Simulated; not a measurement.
# RbH (model cell, started as NiAs type): phonons and vibrational spectra

Task: relax RbH (model cell, started as NiAs type), then find its harmonic phonons.

Calculated with an electronic-structure code; DFT PBEsol, scalar-relativistic, plane waves, PAW.

The structure was built from a prototype and need not be the compound's stable phase.

## Step 1: The starting structure

It takes space group P6_3/mmc (No. 194, hexagonal). The conventional cell has a = 4.006 Å, b = 4.006 Å, c = 6.409 Å, α = 90.00°, β = 90.00°, γ = 120.00°. Nearest to Rb lie 6 H at 2.81 Å. H has 6 Rb at 2.81 Å nearest. Farther neighbours are not listed.

## Step 2: Bringing the structure to rest

The cell and atoms are relaxed, since residual forces and stress would shift the frequencies.

input.yaml

```yaml
crystal:
  lattice:
    - [4.00562, 0.0, 0.0]
    - [-2.00281, 3.46897, 0.0]
    - [0.0, 0.0, 6.40899]
  atoms:
    - { symbol: Rb, position: [0.0, 0.0, 0.0] }
    - { symbol: Rb, position: [0.0, 0.0, 0.5] }
    - { symbol: H, position: [0.333333, 0.666667, 0.25] }
    - { symbol: H, position: [0.666667, 0.333333, 0.75] }
kpoints:
  mp_grid: { grid: [6, 6, 4] }
hamiltonian:
  xc: pbesol
scf:
  occupations: { method: gaussian, width: 0.02 }
output:
  forces: true
  stress: true
  eigenvalues: true
  write_density: true
  write_potential: true
  elf: true
  volumetric_format: npy
relax:
  adjacent_minimum: "off"
  f_tol: 0.005
  max_steps: 80
  cell: { stress_tol: 0.05 }
```

On the command line:

```bash
dft run input.yaml --threads 4 --pin off --max-ram 7168MiB --backend cpu --events-out ev --progress --plain --runs-dir out
```

Numbers of over 12 decimals in the logs are rounded to 6 here.

What it wrote:

```text
Warning: the atoms were moved onto the symmetric positions of the space group found under crystal.symmetry.tolerance 1.0e-5 (fractional; no operation is sought that the atoms, as they stand in a round, miss by more than twice it, and no atom is moved by as much as it), and the run uses the moved positions. Before a round's move an operation carried an atom to 4.01e-6 Å from where it should land, the largest such dist [...]
Engine: dft, x86_64-unknown-linux-gnu
Pseudopotentials: kind: paw
Pseudopotential: Rb, paw, valence charge 9, recommended cutoff 420 eV (normal), Rb.paw
Pseudopotential: H, paw, valence charge 1, recommended cutoff 420 eV (normal), H.paw
Functional definition: PBEsol
  exchange = pbesol_x
  correlation = pbesol_c
Crystal: 4 atoms, lattice volume = 89.055 Å³
Basis set: ecut = 420 eV, 1761 PW (Γ), exchange–correlation on 54×54×90 points (8 copies of the dense FFT grid, shifted against one another)
Bands: 14, of which v1, the nominal top of the filled ones, is band 10 counted from 1 (9 counted from 0)
Symmetry: 24 space group operations
Space group: P63/mmc (ITA 194), of the structure as read, at distance tolerance 4.5e-5 Å
k-points: 21 of 144
Non-local potential: Rb, projectors of the file, l = 0: 3, l = 1: 2, l = 2: 2
Non-local potential: H, projectors of the file, l = 0: 2, l = 1: 1
PAW form: soft (Blöchl's): semilocal exchange-correlation on the pseudo side does not see the compensation charge
PAW frozen core: Rb, regenerated for the run's functional, and the local potential with it (the file was generated under x = pbe(κ = 0.804, μ = 0.219515), c = pbe(β = 0.066725))
PAW one-centre angular grid: Rb, 110 points (default); XC on 64 Gauss nodes
PAW one-centre angular grid: H, 110 points (default); XC on 64 Gauss nodes
Initial density: superposition of atomic densities (neutral atoms: chi_scale 0, normalization atom), corrected by the library's trained network
Initial wavefunctions: pseudopotential atomic-orbital guess
Functional: x = pbesol(κ = 0.804, μ = 0.123457), c = pbesol(β = 0.046)
SCF iter   1: F=—  HF=-6465.614309 eV  |F-HF|=—  |Δ(HF+E_count)|=         —  Δρ=4.56e-3  dr2=1.77e-2  ethr=1.77e-3  ⟨swp⟩=7.3  Hψ=1917  notcnv=0
preconditioner: auto → Resta (q_TF=auto, 2.127 Å⁻¹)  ε∞=2.5  [insulator: Δε(μ)=2.435 eV  Ē_g=12.995 eV  σ=0.020 eV  W_gap=1.00  n_scr=22 (ndim 8)  ℏωp=15.7 eV  f_vac=0.025  D(μ)=0.00/eV (n_scr^D=0)  ε∞_Penn≈2.5]
SCF iter   2: F=—  HF=-6465.609865 eV  |F-HF|=—  |Δ(HF+E_count)|=   4.44e-3  Δρ=1.71e-3  dr2=2.76e-3  ethr=8.87e-5  ⟨swp⟩=2.2  Hψ=569  notcnv=0
SCF iter   3: F=—  HF=-6465.609192 eV  |F-HF|=—  |Δ(HF+E_count)|=   6.73e-4  Δρ=2.06e-4  dr2=3.63e-5  ethr=1.38e-5  ⟨swp⟩=2.0  Hψ=391  notcnv=0
SCF iter   4: F=—  HF=-6465.609225 eV  |F-HF|=—  |Δ(HF+E_count)|=   3.31e-5  Δρ=6.44e-5  dr2=2.86e-6  ethr=1.81e-7  ⟨swp⟩=2.1  Hψ=443  notcnv=0
iter 5 did not close the SCF: its close was put off for the readings that it lacked (scf_convergence_deferred on its scf_iter line)
SCF iter   5: F=-6465.609229 eV  HF=-6465.609229 eV  |F-HF|=1.03e-7  |Δ(HF+E_count)|=   4.42e-6  Δρ=6.35e-6  dr2=4.36e-8  ethr=1.43e-8  ⟨swp⟩=2.0  Hψ=461  notcnv=0
SCF iter   6: F=-6465.609229 eV  HF=-6465.609229 eV  |F-HF|=2.89e-9  |Δ(HF+E_count)|=   1.19e-7  Δρ=1.13e-6  dr2=1.48e-9  ethr=2.18e-10  ⟨swp⟩=6.8  Hψ=1976  notcnv=0
the search or the solves at the SCF's close seem to have found levels that the self-consistency loop had missed (the run counts 1). By its estimate they hold under 1e-12 electrons; where the run keeps them, the occupations were computed again with them
SCF 1 converged in 6 iterations: F = -6465.609229 eV  dr2 = 1.48e-9
  greatest PAW one-centre occupation: 0.974 electrons in one spin orbital (limit 2), on the Rb atom at site 1 (counted from 0), in its partial waves of l = 0
relax step   1: F+E_penalty+E_count = -6465.60922937 eV  Δ(F+E_penalty+E_count) = +0.000e0 eV  max|allowed force component| = 2.891e-19 eV/Å  Δτ_max = 0.0000 Å  P = +2.995 GPa  Ω = 89.055 Å³  (6 SCF iters, dr2 threshold 1.00e-7 eV, accepted)
Crystal: 4 atoms, lattice volume = 95.193 Å³
Basis set: ecut = 420 eV, 1859 PW (Γ), exchange–correlation on 54×54×90 points (8 copies of the dense FFT grid, shifted against one another)
Initial density: handed on by an earlier stage of this run
Initial wavefunctions: those handed on with the density
iter 1 solved again at ethr=8.83e-5 eV; its pass at ethr=3.10e-3 eV (dr2=1.77e-2 eV) is discarded
SCF iter   1: F=—  HF=-6465.750662 eV  |F-HF|=—  |Δ(HF+E_count)|=         —  Δρ=3.58e-3  dr2=1.83e-2  ethr=8.83e-5  ⟨swp⟩=2.0  Hψ=2371  notcnv=0
preconditioner: auto → Resta (q_TF=auto, 2.104 Å⁻¹)  ε∞=2.4  [insulator: Δε(μ)=2.570 eV  Ē_g=12.929 eV  σ=0.020 eV  W_gap=1.00  n_scr=22 (ndim 8)  ℏωp=15.2 eV  f_vac=0.036  D(μ)=0.00/eV (n_scr^D=0)  ε∞_Penn≈2.4]
SCF iter   2: F=—  HF=-6465.745644 eV  |F-HF|=—  |Δ(HF+E_count)|=   5.02e-3  Δρ=1.28e-3  dr2=2.96e-3  ethr=8.83e-5  ⟨swp⟩=2.0  Hψ=421  notcnv=0
SCF iter   3: F=—  HF=-6465.745291 eV  |F-HF|=—  |Δ(HF+E_count)|=   3.52e-4  Δρ=3.44e-4  dr2=1.17e-4  ethr=1.48e-5  ⟨swp⟩=2.1  Hψ=425  notcnv=0
SCF iter   4: F=—  HF=-6465.745449 eV  |F-HF|=—  |Δ(HF+E_count)|=   1.58e-4  Δρ=3.80e-5  dr2=2.39e-6  ethr=5.87e-7  ⟨swp⟩=2.0  Hψ=374  notcnv=0
SCF iter   5: F=-6465.745455 eV  HF=-6465.745455 eV  |F-HF|=1.57e-7  |Δ(HF+E_count)|=   6.02e-6  Δρ=1.11e-5  dr2=1.14e-7  ethr=2.00e-9  ⟨swp⟩=12.3  Hψ=2582  notcnv=0
SCF 2 converged in 5 iterations: F = -6465.745455 eV  dr2 = 1.14e-7
relax step   2: F+E_penalty+E_count = -6465.74545524 eV  Δ(F+E_penalty+E_count) = -1.362e-1 eV  max|allowed force component| = 3.253e-19 eV/Å  Δτ_max = 0.0000 Å  P = +1.455 GPa  Ω = 95.193 Å³  energy of the carried Pulay correction = -1.345e-3 eV  (5 SCF iters, dr2 threshold 4.00e-7 eV, accepted)
Crystal: 4 atoms, lattice volume = 100.601 Å³
Basis set: ecut = 420 eV, 1979 PW (Γ), exchange–correlation on 54×54×90 points (8 copies of the dense FFT grid, shifted against one another)
iter 1 solved again at ethr=6.05e-5 eV; its pass at ethr=3.10e-3 eV (dr2=1.21e-2 eV) is discarded
SCF iter   1: F=—  HF=-6465.808364 eV  |F-HF|=—  |Δ(HF+E_count)|=         —  Δρ=2.86e-3  dr2=1.25e-2  ethr=6.05e-5  ⟨swp⟩=2.0  Hψ=2369  notcnv=0
preconditioner: auto → Resta (q_TF=auto, 2.084 Å⁻¹)  ε∞=2.3  [insulator: Δε(μ)=2.648 eV  Ē_g=12.845 eV  σ=0.020 eV  W_gap=1.00  n_scr=22 (ndim 8)  ℏωp=14.8 eV  f_vac=0.034  D(μ)=0.00/eV (n_scr^D=0)  ε∞_Penn≈2.3]
SCF iter   2: F=—  HF=-6465.805045 eV  |F-HF|=—  |Δ(HF+E_count)|=   3.32e-3  Δρ=1.00e-3  dr2=1.96e-3  ethr=6.05e-5  ⟨swp⟩=2.0  Hψ=422  notcnv=0
SCF iter   3: F=—  HF=-6465.804883 eV  |F-HF|=—  |Δ(HF+E_count)|=   1.63e-4  Δρ=2.81e-4  dr2=8.53e-5  ethr=9.82e-6  ⟨swp⟩=2.0  Hψ=410  notcnv=0
SCF iter   4: F=—  HF=-6465.804993 eV  |F-HF|=—  |Δ(HF+E_count)|=   1.10e-4  Δρ=2.97e-5  dr2=1.59e-6  ethr=4.27e-7  ⟨swp⟩=2.0  Hψ=346  notcnv=0
SCF iter   5: F=-6465.804996 eV  HF=-6465.804996 eV  |F-HF|=9.61e-8  |Δ(HF+E_count)|=   3.68e-6  Δρ=8.07e-6  dr2=6.73e-8  ethr=2.00e-9  ⟨swp⟩=12.2  Hψ=2477  notcnv=0
SCF 3 converged in 5 iterations: F = -6465.804996 eV  dr2 = 6.73e-8
relax step   3: F+E_penalty+E_count = -6465.80499643 eV  Δ(F+E_penalty+E_count) = -5.954e-2 eV  max|allowed force component| = 2.891e-19 eV/Å  Δτ_max = 0.0000 Å  P = +0.451 GPa  Ω = 100.601 Å³  energy of the carried Pulay correction = -2.461e-3 eV  (5 SCF iters, dr2 threshold 4.00e-7 eV, accepted)
[...]
relax step   4: F+E_penalty+E_count = -6465.81340557 eV  Δ(F+E_penalty+E_count) = -8.409e-3 eV  max|allowed force component| = 3.956e-19 eV/Å  Δτ_max = 0.0000 Å  P = +0.068 GPa  Ω = 103.095 Å³  energy of the carried Pulay correction = -2.956e-3 eV  (4 SCF iters, dr2 threshold 4.00e-7 eV, accepted)
[...]
relax step   5: F+E_penalty+E_count = -6465.81347800 eV  Δ(F+E_penalty+E_count) = -7.243e-5 eV  max|allowed force component| = 3.975e-19 eV/Å  Δτ_max = 0.0000 Å  P = -0.014 GPa  Ω = 103.723 Å³  energy of the carried Pulay correction = -3.078e-3 eV  (4 SCF iters, dr2 threshold 6.22e-8 eV, accepted)
[...]
relax step   6: F+E_penalty+E_count = -6465.81918328 eV  Δ(F+E_penalty+E_count) = -5.705e-3 eV  max|allowed force component| = 2.891e-19 eV/Å  Δτ_max = 0.0000 Å  P = +0.025 GPa  Ω = 103.723 Å³  stress off target by 8.07e-2 GPa  SCF on the basis re-selected at this cell (its energy is not comparable with the rows above)  (6 SCF iters)
[...]
relax step   7: F+E_penalty+E_count = -6465.81920368 eV  Δ(F+E_penalty+E_count) = -2.040e-5 eV  max|allowed force component| = 7.138e-19 eV/Å  Δτ_max = 0.0000 Å  P = -0.001 GPa  Ω = 103.905 Å³  energy of the carried Pulay correction = -3.618e-5 eV  (4 SCF iters, dr2 threshold 1.63e-8 eV, accepted)
iter 1 solved again at ethr=7.57e-8 eV; its pass at ethr=3.10e-3 eV (dr2=1.51e-5 eV) is discarded
SCF iter   1: F=—  HF=-6465.819233 eV  |F-HF|=—  |Δ(HF+E_count)|=         —  Δρ=2.10e-5  dr2=1.30e-8  ethr=7.57e-8  ⟨swp⟩=4.2  Hψ=2923  notcnv=0
preconditioner: auto → Resta (q_TF=auto, 2.073 Å⁻¹)  ε∞=2.3  [insulator: Δε(μ)=2.734 eV  Ē_g=12.769 eV  σ=0.020 eV  W_gap=1.00  n_scr=22 (ndim 8)  ℏωp=14.6 eV  f_vac=0.019  D(μ)=0.00/eV (n_scr^D=0)  ε∞_Penn≈2.3]
SCF iter   2: F=—  HF=-6465.819237 eV  |F-HF|=—  |Δ(HF+E_count)|=   4.04e-6  Δρ=1.05e-5  dr2=3.54e-9  ethr=6.52e-11  ⟨swp⟩=2.5  Hψ=537  notcnv=0
SCF iter   3: F=—  HF=-6465.819239 eV  |F-HF|=—  |Δ(HF+E_count)|=   1.91e-6  Δρ=4.05e-7  dr2=1.63e-10  ethr=1.77e-11  ⟨swp⟩=2.0  Hψ=464  notcnv=0
SCF iter   4: F=-6465.819239 eV  HF=-6465.819239 eV  |F-HF|=5.96e-10  |Δ(HF+E_count)|=  5.36e-10  Δρ=2.26e-7  dr2=3.28e-11  ethr=1.00e-12  ⟨swp⟩=7.6  Hψ=1610  notcnv=0
SCF 8 converged in 4 iterations: F = -6465.819239 eV  dr2 = 3.28e-11
relax step   8: F+E_penalty+E_count = -6465.81923881 eV  Δ(F+E_penalty+E_count) = -3.513e-5 eV  max|allowed force component| = 6.053e-19 eV/Å  Δτ_max = 0.0000 Å  P = -0.001 GPa  Ω = 103.905 Å³  stress off target by 4.94e-3 GPa  SCF on the basis re-selected at this cell (its energy is not comparable with the rows above)  (4 SCF iters)
basis re-selected at this cell: Δ(F+E_penalty+E_count) = -3.513e-5 eV, ΔP = +0.000 GPa vs the last step (what re-selecting the basis moved, of the pressure what is left beyond the Pulay correction that the steps carried, after the strain that the cell walked since its last selection, with what the two solves' SCF thresholds leave and, on support functions, any second-order correction that the steps lacked; it is no m [...]
SCF converged after 4 iterations
Free energy (F): -6465.819239 eV
Harris-Foulkes:  -6465.819239 eV  (|F-HF|=5.96e-10)
Internal energy: -6465.819239 eV  (E = F + TS)
E sigma→0 (E₀):  -6465.819239 eV
Fermi energy:    3.893440 eV
--- Per-component energies (eV) ---
  E_band       = -181.266190
  E_kinetic    = 410.957386
  E_local      = -1150.065118  (includes V_loc(G=0)·N_el)
  E_nonlocal   = 351.978278
  E_hartree    = 289.118297
  E_xc         = -275.919183
  E_vxc        = -295.207306  (∫ρ·V_xc dr)
  E_paw        = -5139.235458  (= ΣΔE_a)
  E_vpaw       = -77.163996  (= ΣTr[D̂ρ^β])
  E_aug_tail   = -0.002102  (compensation charges beyond the density's cutoff)
  E_ewald      = -952.898680
  E_core_change = 0.247341  (= ΣΔE_core)
  E_smearing   = -0.000000  (= −TS)
  E_closure    = 0.000000  (closes the sum)
  Σ components = -6465.819239   (vs F -6465.819239, Δ=0.00e0)
--- Forces (eV/Å), atoms counted from 1 ---
  atom   1  Rb    -0.00000000    -0.00000000     0.00000000
  atom   2  Rb     0.00000000     0.00000000     0.00000000
  atom   3  H      0.00000000    -0.00000000     0.00000000
  atom   4  H     -0.00000000     0.00000000    -0.00000000
  max |Σ_I F_I| component: 3.61e-20 eV/Å
--- Stress (GPa, compression-positive) ---
       -0.003943      -0.000000      -0.000000
       -0.000000      -0.003943       0.000000
       -0.000000       0.000000       0.004939
  P = ⅓ Tr σ = -0.0010 GPa (-0.010 kbar)
--- Band table (eV; the first three rows and the last of 21) ---
  k-point 0: bands = [... 6 lower, -7.5298, -7.4248, 0.4606, 2.3272, 5.3027, 7.5492, 8.8873, 8.8873]
  k-point 1: bands = [... 6 lower, -7.5444, -7.5444, 0.6841, 1.9486, 5.8121, 7.4959, 9.0169, 9.0169]
  k-point 2: bands = [... 6 lower, -7.5793, -7.5793, 1.2559, 1.2559, 6.8111, 6.8111, 9.3718, 9.3718]
  k-point 20: bands = [... 6 lower, -7.8089, -7.8089, 2.1722, 2.1722, 6.4826, 6.4826, 8.5779, 8.5779]
--- Relaxed structure (6 steps of the walk, 6 accepted, 2 SCFs on fresh bases) ---
  F+E_penalty+E_count = -6465.81923881 eV   max|allowed force component| = 6.053e-19 eV/Å   (the final SCF, on the basis selected at the relaxed cell)
  cell:  # Å, volume = 103.9046 Å³
    - [4.071906, 0, 0]
    - [-2.035953, 3.526374, 0]
    - [0, 0, 7.236171]
  atoms:
    - { symbol: Rb, position: [0, 0, 0] }
    - { symbol: Rb, position: [0, 0, 0.5] }
    - { symbol: H, position: [0.333333, 0.666667, 0.25] }
    - { symbol: H, position: [0.666667, 0.333333, 0.750000] }
```

Run time: 1.9 s. Hardware: 4 threads of AMD EPYC 9R45, shared host; peak memory 0.44 GiB.

Step by step:

```
step  energy less that of the first step (eV)  largest force component (eV/Å)  pressure (GPa)  volume (Å³)
   1                                   0.0000                          0.0000            3.00        89.06
   2                                  -0.1362                          0.0000            1.45        95.19
   3                                  -0.1958                          0.0000            0.45       100.60
   4                                  -0.2042                          0.0000            0.07       103.10
   5                                  -0.2042                          0.0000           -0.01       103.72
  6*                                  -0.2100                          0.0000            0.02       103.72
   7                                  -0.2100                          0.0000            0.00       103.90
  8*                                  -0.2100                          0.0000            0.00       103.90
```

Relaxation steps marked * repeat the geometry before them on a plane-wave basis chosen anew for their cell, so energy and pressure can jump there.

Forces are held to the 24 operations that the run works with; a distortion that breaks them can't arise in this run.

```
     cell as run  before  after   change
           a (Å)   4.006  4.072   +1.7 %
           b (Å)   4.006  4.072   +1.7 %
           c (Å)   6.409  7.236  +12.9 %
volume (Å³/atom)   22.26  25.98  +16.7 %
```

Numbers from this step:

| Item | Value |
| --- | --- |
| pressure | -9.83e-4 GPa |
| gap on the k-mesh | 2.734 eV |
| volume per atom | 25.98 Å³ |
| direct gap on mesh | 2.734 eV |

Electrostatic potential energy in the ac plane at fractional y = 0.000, with atoms of Rb within 0.2 Å of it. With pseudopotentials it is smooth inside the atoms' cores, unlike the true potential.

Ten even steps from '0' (-118 eV) to '9' (8 eV), each cell a mean:
```
01589999999830
34789999999864
78999999999988
99999999999999
99999999999999
99999999999999
99999999999999
99999999999999
88999999999998
56899999999875
02689999999841
00589999999720
00589999999830
35799999999864
78899999999988
99999999999999
99999999999999
99999999999999
99999999999999
99999999999999
88999999999998
56899999999976
02689999999841
00589999999720
```
Columns run along a (4.1 Å; values clipped at the 3rd and 97th percentile), rows up along c (7.2 Å). Atoms in or near the plane, at fractional coordinates: Rb at (0.00, 0.00), Rb at (0.00, 0.50).

ELF in the ac plane at fractional y = 0.000, with atoms of Rb within 0.2 Å of it. It is the smooth field of the valence electrons, not physical close to the nuclei.

Ten even steps from '_' (0.01) to '@' (0.94), each cell a mean:
```
::++@@%%++..______::##@@%%==
##%%@@%%--________..++%%@@%%
@@@@##++..__....____::**%%@@
##**==..__..==++::____::++**
....____..--%%@@**::______..
________::**@@@@%%==________
________..==%%@@##--________
++==::____..++##==..__..--++
%%%%**--____..::..__..==##%%
%%@@%%##::__________==%%@@%%
==##@@%%++..______..##@@%%**
__==%%@@**..______::##@@##::
::++@@%%++..______::##@@%%==
%%%%@@%%--________..++%%@@%%
@@@@%%++..__....____::**%%@@
##**--..__..==++::____..++**
::..____..--%%@@**::____....
________::**@@@@%%==________
________..==%%@@##--________
++==::____..++##==..__..--==
%%%%**--____..::..__..==##%%
%%@@%%##::__________==##@@@@
==**@@%%++..______::##@@%%**
__==%%@@**..______::##@@##::
```
Columns run along a (4.1 Å), rows up along c (7.2 Å). Atoms in or near the plane, at fractional coordinates: Rb at (0.00, 0.00), Rb at (0.00, 0.50).

Valence density in the ac plane at fractional y = 0.000, with atoms of Rb within 0.2 Å of it. It is the smooth field of the valence electrons, not physical close to the nuclei.

Ten even steps from '0' (0.0 e/Å³) to '9' (2.0 e/Å³), each cell a mean:
```
89730000001499
98520000001369
54200000000124
11000000000001
00000000000000
00000000000000
00000000000000
00000000000000
32100000000023
87410000000257
99730000001489
59841000001598
79830000001499
98520000001269
54210000000134
11000000000001
00000000000000
00000000000000
00000000000000
00000000000000
33100000000023
87310000000257
99730000001489
59841000001598
```
Columns run along a (4.1 Å), rows up along c (7.2 Å). Atoms in or near the plane, at fractional coordinates: Rb at (0.00, 0.00), Rb at (0.00, 0.50).

In this step the volume went from 22.26 to 25.98 Å³/atom.

## Step 3: Relaxation

The relaxation is repeated from its end on the same settings, as a check that it has come to rest.

input.yaml, the sections that differ from step 2:

```yaml
crystal:
  lattice:
    - [4.071905988, 0.0, 0.0]
    - [-2.035952994, 3.5263740275, 0.0]
    - [0.0, 0.0, 7.2361707395]
  atoms:
    - { symbol: Rb, position: [0.0, 0.0, 0.0] }
    - { symbol: Rb, position: [0.0, 0.0, 0.5] }
    - { symbol: H, position: [0.3333333333, 0.6666666667, 0.25] }
    - { symbol: H, position: [0.6666666667, 0.3333333333, 0.75] }
output:
  forces: true
  stress: true
  eigenvalues: true
# kpoints, hamiltonian, scf, relax: as in step 2
```

What it wrote:

```text
[...]
Crystal: 4 atoms, lattice volume = 103.905 Å³
Basis set: ecut = 420 eV, 2005 PW (Γ), exchange–correlation on 60×60×100 points (8 copies of the dense FFT grid, shifted against one another)
Bands: 14, of which v1, the nominal top of the filled ones, is band 10 counted from 1 (9 counted from 0)
Symmetry: 24 space group operations
[...]
k-points: 21 of 144
[...]
--- Relaxed structure (1 steps of the walk, 1 accepted, 1 SCFs on fresh bases) ---
[...]
cell:  # Å, volume = 103.9046 Å³
    - [4.071906, 0.0, 0.0]
    - [-2.035953, 3.526374, 0.0]
    - [0.0, 0.0, 7.2361707395]
  atoms:
    - { symbol: Rb, position: [0.0, 0.0, 0.0] }
    - { symbol: Rb, position: [0.0, 0.0, 0.5] }
    - { symbol: H, position: [0.333333, 0.666667, 0.25] }
    - { symbol: H, position: [0.666667, 0.333333, 0.75] }
[key lines of the parts left out:]
SCF converged after 5 iterations
Free energy (F): -6465.819239 eV
Fermi energy:    3.893435 eV
P = ⅓ Tr σ = -0.0010 GPa (-0.010 kbar)
```

The job ended after 0.62 s (4 threads; peak memory 0.43 GiB).

Little changed from the start: no atom moved by 0.005 Å and no cell edge by 0.1 %.

This step gave:

| Item | Value |
| --- | --- |
| pressure | -9.80e-4 GPa |

In this step the volume went from 25.98 to 25.98 Å³/atom.

[end of part 1 of 3]

[Logs are printed without paths, hosts, clocks, repeated set-up lines and the standing remarks that a program may print on its own settings, such as how far it seeks lower states.]

[Hosts, paths, dates, database ids (printed as entryN), source tags and the programs' standing remarks are cut or masked in the printed files.]
